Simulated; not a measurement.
# 1T-ZrS2 monolayer: dipole of the cell against applied field, fitted and tested on a withheld row

System: 1T-ZrS2 monolayer, 2 S and 1 Zr in the cell. Cell as run: a = 3.685, b = 3.685, c = 20.874 Å, angles 90.0, 90.0, 120.0°, 3 atoms. From the study “1T-ZrS2 monolayer in a perpendicular field”.

Method: plane-wave DFT, r2SCAN-D4, built-in PAW; response to a field along the normal, atoms held. Semilocal functionals give gaps that are too small, and excitons are not included. Spin-orbit coupling is left out.

Results; the value marked ? is withheld:

| applied field (V/Å) | dipole of the cell (e·Å) |
| --- | --- |
| -0.3 | -0.0902 |
| -0.1 | ? |
| 0 | 0.0000 |
| 0.1 | 0.0301 |
| 0.5 | 0.1504 |

**Question.** Fit the rows given and predict the dipole of the cell at applied field = -0.1 V/Å.

**Law.** In a weak field the induced dipole is proportional to the field, so the points should lie on a straight line whose intercept is the permanent dipole. In symbols, p = c0 + c1 F, with dipole of the cell in e·Å.

**Fit.** Least squares on 4 rows: the means are 0.075 for F and 0.022575 for the value; the sums about the means are Sxx = 0.3275 and Sxy = 0.0984975. So c1 = Sxy/Sxx = 0.300756 and c0 = 0.022575 − c1 × 0.075 = 1.8321e-5.

| applied field (V/Å) | computed | fit | computed − fit |
| --- | --- | --- | --- |
| -0.3 | -0.0902 | -0.09021 | 0.00001 |
| 0 | 0.0000 | 0.00002 | -0.00002 |
| 0.1 | 0.0301 | 0.03009 | 0.00001 |
| 0.5 | 0.1504 | 0.15040 | 0.00000 |

The slope, 0.301 e Å²/V, is the response of the cell; times 14.40 eV Å it is a polarisability volume α of 4.33 Å³. Over the cell's area of 11.76 Å², 4πα/A = 4.63 Å, which in a slab model is d (1 − 1/ε).

**Prediction.** At applied field = -0.1 V/Å the law predicts -0.03006 e·Å. The computed value is -0.0301 e·Å, within one unit of its last digit of the prediction. The row lies between fitted rows, so this is an interpolation. The miss is of the size of the rounding of the printed values.

Measured cost of this study's runs, whether or not they are used above (r2SCAN-D4, ZrS2, 3 atoms, k-mesh 18×18×1, cutoff 500 eV), all on 4 threads of Arm Neoverse V2, shared host:

| run | runs | wall time |
| --- | --- | --- |
| SCF, bands and DOS | 2 | 20 to 23 s each |
| SCF and bands | 3 | 16 to 17 s each |

[Hosts, paths, dates, database ids (printed as entryN), source tags and the programs' standing remarks are cut or masked in the printed files.]

[Maps of the electrostatic potential energy from the program leave out the sawtooth potential of an applied field or a dipole correction, so their vacuum need not be flat; planar profiles and work functions include it.]
